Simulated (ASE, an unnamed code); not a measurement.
# A ladder of settings on random fluorite-type alloy of CaF2 and CdF2 (96 atoms), part 2 of 3

One fixed geometry of random fluorite-type alloy of CaF2 and CdF2 (96 atoms) is solved on a ladder of settings. A setting counts as converged where the r.m.s. difference of forces stays under 1 % of the r.m.s. force.

unnamed code; Kohn-Sham DFT, PBE, PAW (set soft_2), plane waves.

The cell: 20 Ca, 64 F and 12 Cd. The host structure and its lattice constant were typed by rule, without a check against the phase diagram. Only the Γ point is sampled in the main run, in a cell whose shortest periodic width is 11 Å.

So far. Step 3 (Own harder PAW set (1050 eV)): Forces differ from the reference by 2.1 meV/Å r.m.s., 0.26 % of their size. It took 54 s and 13 cycles; the reference's time can't be set against it, since the two runs asked for unlike analyses. Step 4 (Cutoff 500 eV): Forces differ from the reference by 0.44 meV/Å r.m.s., 0.055 % of their size, well within a tolerance of 1 %; the energy by -2.9 meV/atom.

### 5. Accuracy low

The program's preset is set to low. The cutoff stays at 420 eV, so this doesn't test the plane-wave basis.

input.yaml

```yaml
crystal:
  lattice:
    - [10.8712, 0.0, 0.0]
    - [0.0, 10.8712, 0.0]
    - [0.0, 0.0, 10.8712]
  atoms:
    [... the 96 atom lines of step 2 ...]
kpoints:
  mp_grid: { grid: [1, 1, 1] }
hamiltonian:
  xc: pbe
scf:
  occupations: { method: fixed }
output:
  forces: true
  stress: true
  populations: true
  dos:
    method: { smearing: { sigma: 0.1 } }
    de: 0.1
    projected: { site_lists: { Ca: [Ca], Cd: [Cd], F: [F] } }
  eigenvalues: true
accuracy: low
```

The run is started by

```bash
dft run input.yaml --threads 8 --pin off --max-ram 15872MiB --backend cpu --events-out ev --progress --plain --runs-dir out
```

Numbers of over 12 decimals in the logs are rounded to 6 here.

What it wrote:

```text
[...]
Crystal: 96 atoms, lattice volume = 1284.791 Å³
Basis set: ecut = 420 eV, 25269 PW (Γ), exchange–correlation on 150×150×150 points (8 copies of the dense FFT grid, shifted against one another)
Bands: 540, of which v1, the nominal top of the filled ones, is band 444 counted from 1 (443 counted from 0)
Symmetry: 1 space group operations
[...]
k-points: 1
[...]
SCF iter   1: F=—  HF=-187253.755286 eV  |F-HF|=—  |Δ(HF+E_count)|=         —  Δρ=1.32e-3  dr2=2.19e-2  ethr=1.77e-3  ⟨swp⟩=5.0  Hψ=1704  notcnv=0  defer=93
[...]
SCF iter   9: F=-187253.758297 eV  HF=-187253.758297 eV  |F-HF|=1.04e-8  |Δ(HF+E_count)|=   5.19e-8  Δρ=1.32e-6  dr2=1.42e-8  ethr=1.13e-11  ⟨swp⟩=4.0  Hψ=1541  notcnv=0
SCF 1 converged in 9 iterations: F = -187253.758297 eV  dr2 = 1.42e-8
[...]
SCF converged after 9 iterations
Free energy (F): -187253.758297 eV
[...]
Internal energy: -187253.758297 eV  (E = F + TS)
E sigma→0 (E₀):  -187253.758297 eV
Fermi energy:    5.085429 eV
[...]
--- Forces (eV/Å), atoms counted from 1 ---
  atom   1  Ca     0.11332484    -0.13196404     0.39059268
  atom   2  F     -0.05209952     0.58527564     0.22747295
  atom   3  F      0.50568844    -0.00234314     0.49625707
  atom   4  Ca     0.89473419     0.86266079     0.50243903
  atom   5  F     -1.07526719     0.04655374    -0.24686002
  atom   6  F      0.69141833    -0.07912459    -2.10555203
  atom   7  Ca    -0.81895745    -0.57211822     0.71179914
  atom   8  F     -1.63428362    -0.81417445     1.82206524
  atom   9  F     -0.18803894    -0.57770122    -0.16786024
  atom  10  Ca    -0.99493193    -0.06286752     2.10984890
  atom  11  F      0.40441653     0.40525670    -0.40913911
  atom  12  F      0.75424655     1.07965933    -0.64360214
  atom  13  Ca    -1.01541527    -1.54262542     0.50683324
  atom  14  F     -0.31128644     0.23710964     0.26536911
[...]
atom  95  F      0.42873225     0.03197186     0.69133343
  atom  96  F     -0.38477575     0.22767384     0.00938584
  max |Σ_I F_I| component: 8.70e-5 eV/Å
--- Stress (GPa, compression-positive) ---
        6.280053       0.310835      -0.253286
        0.310835       6.237818      -0.743063
       -0.253286      -0.743063       6.021455
  P = ⅓ Tr σ = 6.1798 GPa (61.798 kbar)
--- Band table (eV) ---
[...]
--- Löwdin populations: 96 sites ---
  site symbol       q [e]
     0     Ca      8.2630
     1      F      7.7679
     2      F      7.7515
[...]
95      F      7.7157
  spilling = 0.006604 (of n_electrons = 888.000000)
```

The job ended after 14 s (8 threads of Arm Neoverse V2, shared host; peak memory 2.1 GiB; 1.8 min of CPU time).

Forces differ from the reference by 0 meV/Å r.m.s., 1.0e-4 % of their size. The change had no effect here: energy, forces and cycles are those of the reference.

### 6. K-mesh 2×2×2

Large cells are often run on few k-points; this run checks whether the reference had enough.

input.yaml, the sections that differ from step 5:

```yaml
kpoints:
  mp_grid: { grid: [2, 2, 2] }
output:
  forces: true
  stress: true
  populations: true
  dos:
    method: { smearing: { sigma: 0.08 } }
    de: 0.1
    projected: { site_lists: { Ca: [Ca], Cd: [Cd], F: [F] } }
  eigenvalues: true
# crystal, hamiltonian, scf: as in step 5
# accuracy: removed
```

What it wrote:

```text
[...]
Crystal: 96 atoms, lattice volume = 1284.791 Å³
Basis set: ecut = 420 eV, 25269 PW (Γ), exchange–correlation on 150×150×150 points (8 copies of the dense FFT grid, shifted against one another)
Bands: 540, of which v1, the nominal top of the filled ones, is band 444 counted from 1 (443 counted from 0)
Symmetry: 1 space group operations
[...]
k-points: 8
[...]
SCF iter   1: F=—  HF=-187253.895825 eV  |F-HF|=—  |Δ(HF+E_count)|=         —  Δρ=1.24e-3  dr2=2.06e-2  ethr=1.77e-3  ⟨swp⟩=5.0  Hψ=13606  notcnv=0  defer=751
[...]
SCF iter   8: F=—  HF=-187253.898260 eV  |F-HF|=—  |Δ(HF+E_count)|=   8.91e-7  Δρ=4.47e-6  dr2=1.74e-7  ethr=1.13e-11  ⟨swp⟩=15.0  Hψ=27004  notcnv=0
SCF iter   9: F=-187253.898260 eV  HF=-187253.898260 eV  |F-HF|=8.96e-9  |Δ(HF+E_count)|=   5.10e-8  Δρ=1.38e-6  dr2=1.51e-8  ethr=1.13e-11  ⟨swp⟩=4.5  Hψ=12819  notcnv=0
SCF 1 converged in 9 iterations: F = -187253.898260 eV  dr2 = 1.51e-8
[...]
SCF converged after 9 iterations
Free energy (F): -187253.898260 eV
[...]
Internal energy: -187253.898260 eV  (E = F + TS)
E sigma→0 (E₀):  -187253.898260 eV
Fermi energy:    5.080548 eV
[...]
Σ components = -187253.898260   (vs F -187253.898260, Δ=0.00e0)
--- Forces (eV/Å), atoms counted from 1 ---
  atom   1  Ca     0.11204678    -0.13055950     0.38714111
  atom   2  F     -0.05244056     0.58427419     0.22818724
  atom   3  F      0.50601094    -0.00505688     0.49706813
  atom   4  Ca     0.89557486     0.86414243     0.50663859
[...]
atom  96  F     -0.38562598     0.22773923     0.00671956
  max |Σ_I F_I| component: 9.02e-5 eV/Å
--- Stress (GPa, compression-positive) ---
        6.245278       0.309631      -0.254075
        0.309631       6.202932      -0.743700
       -0.254075      -0.743700       5.985927
  P = ⅓ Tr σ = 6.1447 GPa (61.447 kbar)
--- Band table (eV; the first three rows and the last of 8) ---
[...]
--- Löwdin populations: 96 sites ---
  site symbol       q [e]
     0     Ca      8.2640
     1      F      7.7674
     2      F      7.7510
[...]
95      F      7.7153
  spilling = 0.006606 (of n_electrons = 888.000000)
```

The job ended after 2.3 min (8 threads; peak memory 11 GiB).

The program notes that it cut back its work space to fit the memory limit.

Forces differ from the reference by 2.1 meV/Å r.m.s., 0.27 % of their size, well within a tolerance of 1 %; the energy by -1.5 meV/atom, the pressure by -0.035 GPa and the gap by +0.0054 eV. It took 2.3 min and 9 cycles; the reference's time can't be set against it, since the two runs asked for unlike analyses.

### 7. Dispersion D3(BJ)

Semilocal functionals miss long-range dispersion, so a term for it is added. Such a term doesn't depend on the density, so the levels stay.

This step: Kohn-Sham DFT, PBE+D3(BJ), PAW (set soft_2), plane waves (unnamed code).

input.yaml, the sections that differ from step 6:

```yaml
kpoints:
  mp_grid: { grid: [1, 1, 1] }
hamiltonian:
  xc: pbe
  dispersion: d3bj
output:
  forces: true
  stress: true
  populations: true
  dos:
    method: { smearing: { sigma: 0.1 } }
    de: 0.1
    projected: { site_lists: { Ca: [Ca], Cd: [Cd], F: [F] } }
  eigenvalues: true
# crystal, scf: as in step 6
```

What it wrote:

```text
[...]
Crystal: 96 atoms, lattice volume = 1284.791 Å³
Basis set: ecut = 420 eV, 25269 PW (Γ), exchange–correlation on 150×150×150 points (8 copies of the dense FFT grid, shifted against one another)
Bands: 540, of which v1, the nominal top of the filled ones, is band 444 counted from 1 (443 counted from 0)
Symmetry: 1 space group operations
[...]
k-points: 1
[...]
SCF iter   1: F=—  HF=-187269.129169 eV  |F-HF|=—  |Δ(HF+E_count)|=         —  Δρ=1.32e-3  dr2=2.19e-2  ethr=1.77e-3  ⟨swp⟩=5.0  Hψ=1704  notcnv=0  defer=93
[...]
SCF iter   8: F=—  HF=-187269.132180 eV  |F-HF|=—  |Δ(HF+E_count)|=   8.68e-7  Δρ=4.60e-6  dr2=1.81e-7  ethr=1.13e-11  ⟨swp⟩=15.0  Hψ=3338  notcnv=0
SCF iter   9: F=-187269.132180 eV  HF=-187269.132180 eV  |F-HF|=1.04e-8  |Δ(HF+E_count)|=   5.20e-8  Δρ=1.32e-6  dr2=1.42e-8  ethr=1.13e-11  ⟨swp⟩=4.0  Hψ=1541  notcnv=0
SCF 1 converged in 9 iterations: F = -187269.132180 eV  dr2 = 1.42e-8
[...]
SCF converged after 9 iterations
Free energy (F): -187269.132180 eV
[...]
Internal energy: -187269.132180 eV  (E = F + TS)
E sigma→0 (E₀):  -187269.132180 eV
Fermi energy:    5.085429 eV
[...]
Σ components = -187269.132180   (vs F -187269.132180, Δ=0.00e0)
--- Forces (eV/Å), atoms counted from 1 ---
  atom   1  Ca     0.11186974    -0.13730579     0.38519023
  atom   2  F     -0.05176248     0.58583985     0.22576204
  atom   3  F      0.50604616    -0.00238729     0.49600704
  atom   4  Ca     0.89686406     0.86940500     0.49992847
[...]
atom  96  F     -0.38524058     0.22920774     0.01037750
  max |Σ_I F_I| component: 8.70e-5 eV/Å
--- Stress (GPa, compression-positive) ---
        4.346343       0.311750      -0.253359
        0.311750       4.303729      -0.742179
       -0.253359      -0.742179       4.085127
  P = ⅓ Tr σ = 4.2451 GPa (42.451 kbar)
--- Band table (eV) ---
[...]
--- Löwdin populations: 96 sites ---
  site symbol       q [e]
     0     Ca      8.2630
     1      F      7.7679
     2      F      7.7515
[...]
95      F      7.7157
  spilling = 0.006604 (of n_electrons = 888.000000)
```

The job ended after 14 s (8 threads; peak memory 2.1 GiB; 1.7 min of CPU time).

Forces differ from the reference by 2.3 meV/Å r.m.s., 0.28 % of their size; the pressure by -1.9 GPa.

### 8. Functional HSE06

HSE06 mixes in a quarter of exact exchange at short range, which counters self-interaction, at a higher cost.

This step: Kohn-Sham DFT, HSE06, PAW (set soft_2), plane waves (unnamed code).

input.yaml: that of step 7 with these lines changed.

```diff
@@ -10,4 +10,3 @@
 hamiltonian:
-  xc: pbe
-  dispersion: d3bj
+  xc: hse06
 scf:
```

What it wrote:

```text
Warning: output.stress: scf.convergence.dr2_threshold = 1e-7 eV (the SCF's general default) is looser than the 1.6e-9 eV advised for a printed stress (1e-10 eV for each atom of the cell: 96, of which 16 are counted). What an SCF threshold leaves in a stress goes as its square root, and in the free energy as the threshold itself, and one threshold admits the most on a small cell: [...]
Warning: output.stress: scf.exx.energy_threshold = 1e-6 eV is looser than the 1.6e-7 eV advised for a stress under a hybrid functional (1e-8 eV for each atom of the cell: 96, of which 16 are counted). Every SCF of the exchange loop can meet its threshold on dr2 while the loop round them stops early: [...]
exact exchange: scf.exx.singularity resolves to wigner_seitz, which cuts the screened interaction at the faces of the exchange supercell's Wigner-Seitz cell, so that each pair interacts once, at the shortest of its separations (the periodic images that this leaves out come, [...]
[...]
davidson cushion auto → on  (no smearing: the cushion is to keep the highest requested band from converging to the state above it; pin scf.eigensolver.cushion to override)
Crystal: 96 atoms, lattice volume = 1284.791 Å³
Basis set: ecut = 420 eV, 25269 PW (Γ), exchange–correlation on 150×150×150 points (8 copies of the dense FFT grid, shifted against one another)
Bands: 540, of which v1, the nominal top of the filled ones, is band 444 counted from 1 (443 counted from 0)
Symmetry: 1 space group operations
[...]
k-points: 1
[...]
SCF iter   1: F=—  HF=-187253.723646 eV  |F-HF|=—  |Δ(HF+E_count)|=         —  Δρ=1.43e-3  dr2=2.32e-2  ethr=1.77e-3  ⟨swp⟩=10.0  Hψ=2809  notcnv=0
[...]
SCF iter   3: F=-187253.746582 eV  HF=-187253.745374 eV  |F-HF|=1.21e-3  |Δ(HF+E_count)|=   5.23e-5  Δρ=3.59e-4  dr2=6.32e-4  ethr=7.20e-8  ⟨swp⟩=2.0  Hψ=2666  notcnv=0
SCF 1 stopped early in 3 iterations: F = -187253.746582 eV  dr2 = 6.32e-4
[...]
Exchange kernel: α = 0.2500, screened, ω = 0.2079 Å⁻¹, Wigner–Seitz truncation, v(0) = 943.3555 eV·Å³, q-mesh 1×1×1, nearest image of the exchange supercell L = 10.87 Å, pair-density grid 54×54×54, without the augmentation charges, whose exchange is taken in its separable form (sized by the pseudopotential files, [...]
Frozen-core exchange: fock
SCF iter   1: F=—  HF=-187306.647907 eV  |F-HF|=—  |Δ(HF+E_count)|=         —  Δρ=1.07e-2  dr2=1.66e0  ethr=7.12e-7  ⟨swp⟩=9.0  Hψ=2956  notcnv=0
[...]
SCF iter   6: F=—  HF=-187306.439379 eV  |F-HF|=—  |Δ(HF+E_count)|=   1.28e-2  Δρ=6.30e-4  dr2=3.35e-3  ethr=1.37e-8  ⟨swp⟩=5.0  Hψ=2202  notcnv=0
SCF iter   7: F=-187306.438248 eV  HF=-187306.438253 eV  |F-HF|=5.12e-6  |Δ(HF+E_count)|=   1.13e-3  Δρ=4.83e-5  dr2=4.32e-5  ethr=1.37e-8  ⟨swp⟩=4.0  Hψ=1990  notcnv=0
SCF 2 stopped early in 7 iterations: F = -187306.438248 eV  dr2 = 4.32e-5
  Residual-converged pass: ⟨swp⟩=3.0  Hψ=1414  notcnv=0  max |occ|·‖R‖ = 4.5e-6 eV (tolerance 6.7e-6 eV)  dr2=4.32e-5  dr2_onsite=1.74e-6  max |Δocc| = 0.0e0
[...]
hybrid outer 1: dexx = +3.808e-1 eV, tail = 6.22e-4 eV
[...]
Frozen-core exchange: fock
SCF iter   1: F=—  HF=-187306.437623 eV  |F-HF|=—  |Δ(HF+E_count)|=         —  Δρ=1.00e-4  dr2=7.77e-5  ethr=3.51e-7  ⟨swp⟩=5.0  Hψ=1517  notcnv=0
[...]
SCF iter   5: F=—  HF=-187306.437606 eV  |F-HF|=—  |Δ(HF+E_count)|=   1.79e-7  Δρ=2.86e-6  dr2=6.43e-8  ethr=2.18e-11 (applied; sched 4.16e-12)  ⟨swp⟩=10.0  Hψ=1700  notcnv=0
SCF iter   6: F=-187306.437606 eV  HF=-187306.437606 eV  |F-HF|=5.53e-9  |Δ(HF+E_count)|=   1.87e-8  Δρ=8.78e-7  dr2=5.96e-9  ethr=2.73e-11 (applied; sched 4.16e-12)  ⟨swp⟩=3.0  Hψ=1223  notcnv=0
SCF 3 converged in 6 iterations: F = -187306.437606 eV  dr2 = 5.96e-9
[...]
hybrid outer 2: dexx = +8.846e-6 eV, tail = 1.60e-7 eV, Δε = 3.72e-3 eV (about 6.53e-5 eV left of the loop's levels), ΔF = 7.83e-3 eV/Å (tail 6.39e-4)
[...]
Frozen-core exchange: fock
SCF iter   1: F=—  HF=-187306.437607 eV  |F-HF|=—  |Δ(HF+E_count)|=         —  Δρ=2.02e-6  dr2=1.75e-8  ethr=8.98e-11  ⟨swp⟩=9.0  Hψ=1579  notcnv=0
[...]
SCF iter   2: F=-187306.437607 eV  HF=-187306.437607 eV  |F-HF|=8.73e-10  |Δ(HF+E_count)|=   5.24e-9  Δρ=4.73e-7  dr2=1.39e-9  ethr=2.65e-11 (applied; sched 1.90e-12)  ⟨swp⟩=2.0  Hψ=1188  notcnv=0
SCF 4 converged in 2 iterations: F = -187306.437607 eV  dr2 = 1.39e-9
[...]
the search or the solves at the SCF's close seem to have found levels that the self-consistency loop had missed (the run counts 1). By its estimate they hold under 1e-12 electrons; where the run keeps them, the occupations were computed again with them
hybrid SCF converged: 3 outer / 15 inner (+3 warm-up), last move |dexx| = 3.08e-9 eV, tail = 3.08e-9 eV
Stability not checked: this state was not tested for a lower state beside it, because the functional holds exact exchange (a hybrid, or Hartree-Fock), whose exchange loop this test does not read (fock_operator; see scf.lower_state_search)
Free energy (F): -187306.437607 eV
Frozen-core exchange: fock
[...]
Internal energy: -187306.437607 eV  (E = F + TS)
E sigma→0 (E₀):  -187306.437607 eV
Fermi energy:    3.559099 eV
[...]
Σ components = -187306.437607   (vs F -187306.437607, Δ=0.00e0)
--- Forces (eV/Å), atoms counted from 1 ---
  atom   1  Ca     0.15679396    -0.15182452     0.44376937
  atom   2  F     -0.05725013     0.58679119     0.22146113
  atom   3  F      0.48982705     0.02317261     0.50566354
  atom   4  Ca     0.90914477     0.86015461     0.46278595
[...]
atom  96  F     -0.40585631     0.24741988     0.12805601
  max |Σ_I F_I| component: 2.65e-4 eV/Å
--- Stress (GPa, compression-positive) ---
        3.736073       0.314964      -0.248730
        0.314964       3.711278      -0.739546
       -0.248730      -0.739546       3.471054
  P = ⅓ Tr σ = 3.6395 GPa (36.395 kbar)
--- Band table (eV) ---
[...]
--- Löwdin populations: 96 sites ---
  site symbol       q [e]
     0     Ca      8.2478
     1      F      7.7938
     2      F      7.7814
[...]
95      F      7.7519
  spilling = 0.005660 (of n_electrons = 888.000000)
```

Elapsed: 4.7 min, on 8 threads; peak memory 5.1 GiB; 36 min of CPU time.

The program notes that the exchange threshold is loose for the stress and the SCF threshold is loose for the stress.

Forces differ from the reference by 48 meV/Å r.m.s., 5.9 % of their size; the pressure by -2.5 GPa and the gap by +2.0 eV. It took 4.7 min and 18 cycles; the reference's time can't be set against it, since the two runs asked for unlike analyses.

Numbers from this run:

```
free energy                                      : -187306.4376 eV
free energy per atom                             : -1951.1087 eV/atom
SCF cycles                                       : 18
pressure                                         : 3.639 GPa
r.m.s. force component                           : 0.8032 eV/Å
longest force                                    : 4.178 eV/Å
Fermi energy                                     : 3.559 eV
gap (highest filled to lowest empty level) : 5.849 eV
spilling of the projection                       : 0.00566
```

Length of the force by element:

```tsv
element	coordination	atoms	mean length of the force (eV/Å)	spread	least	most
Ca	all	20	1.50	0.789	0.494	4.18
Cd	all	12	1.34	0.459	0.712	2.14
F	all	64	1.09	0.657	0.166	3.91
```

Löwdin charges by element (they lack the spilled electrons, 0.052 e an atom on average):

```tsv
element	coordination	atoms	mean charge (e)	spread	least	most
Ca	all	20	1.75	0.0024	1.75	1.76
Cd	all	12	1.62	0.0023	1.62	1.62
F	all	64	-0.774	0.0127	-0.794	-0.742
```

Charge against the make-up of the first shell:

```tsv
Ca neighbours of F	atoms	mean charge (e)
0	1	-0.742
1	7	-0.752
2	23	-0.768
3	25	-0.78
4	8	-0.793
```

Density of states as counts of states in windows of 1 eV (from the Fermi level), total and the larger projections:

```tsv
from (eV)	to (eV)	total	F p	Cd d
-10	-7	0.0	0.0	0.0
-7	-6	34.2	5.6	28.4
-6	-5	81.4	9.6	71.2
-5	-4	12.2	6.4	4.8
-4	-3	57.6	51.2	2.7
-3	-2	123.4	114.5	4.3
-2	-1	119.2	111.9	4.6
-1	0	73.8	69.6	3.3
0	1	2.2	2.1	0.1
1	5	0.0	0.0	0.0
```

With fixed occupations the program's Fermi level is the highest filled level; weight inside the gap is the broadening of levels at its edges.

Between -26 and -10 eV lie 248 more states.

The stored curve holds about 752 of the 888 electrons; the rest, give or take the few that broadening carries across the Fermi level, lie in deeper levels below its range.

The levels nearest the highest filled one (over half full), pooled over k-points and spins:

```tsv
level less the highest filled one (eV)	occupation
-0.312	2
-0.296	2
-0.218	2
-0.157	2
-0.0627	2
0	2
5.85	0
7.16	0
7.27	0
7.62	0
7.91	0
7.99	0
```

### 9. What each setting buys

Differences are against the plane-wave reference (Kohn-Sham DFT, PBE, PAW (set soft_2), plane waves), whose r.m.s. force component is 0.800 eV/Å. Energies are set beside the reference only for runs with its functional, potentials and electron count. The program adds a Pulay correction for the finite basis to its stress, so pressure follows the cutoff otherwise than in a code without one. Times are for 8 threads of Arm Neoverse V2, shared host. The reference's time includes grids, which some other runs skip.

```tsv
run	Δ force, r.m.s. (meV/Å)	share of r.m.s. force (%)	Δ energy (meV/atom)	Δ pressure (GPa)	Δ gap (eV)	cycles	time	host memory (GiB)
reference	-	-	-	-	-	9	15 s	2.1
own harder PAW set (1050 eV)	2.06	0.258	-	-0.014	-0.0027	13	54 s	6.7
cutoff 500 eV	0.437	0.0546	-2.93	0	5.0e-4	9	17 s	2.5
accuracy low	0	1.0e-4	0	0	0	9	14 s	2.1
k-mesh 2×2×2	2.12	0.266	-1.46	-0.0351	0.0054	9	2.3 min	11
dispersion D3(BJ)	2.26	0.282	-	-1.93	0	9	14 s	2.1
functional HSE06	47.5	5.94	-	-2.54	2.04	18	4.7 min	5.1
```

[end of part 2 of 3]

[Logs are printed without paths, hosts, clocks, repeated set-up lines and the standing remarks that a program may print on its own settings, such as how far it seeks lower states.]

[Hosts, paths, dates, database ids (printed as entryN), source tags and the programs' standing remarks are cut or masked in the printed files.]
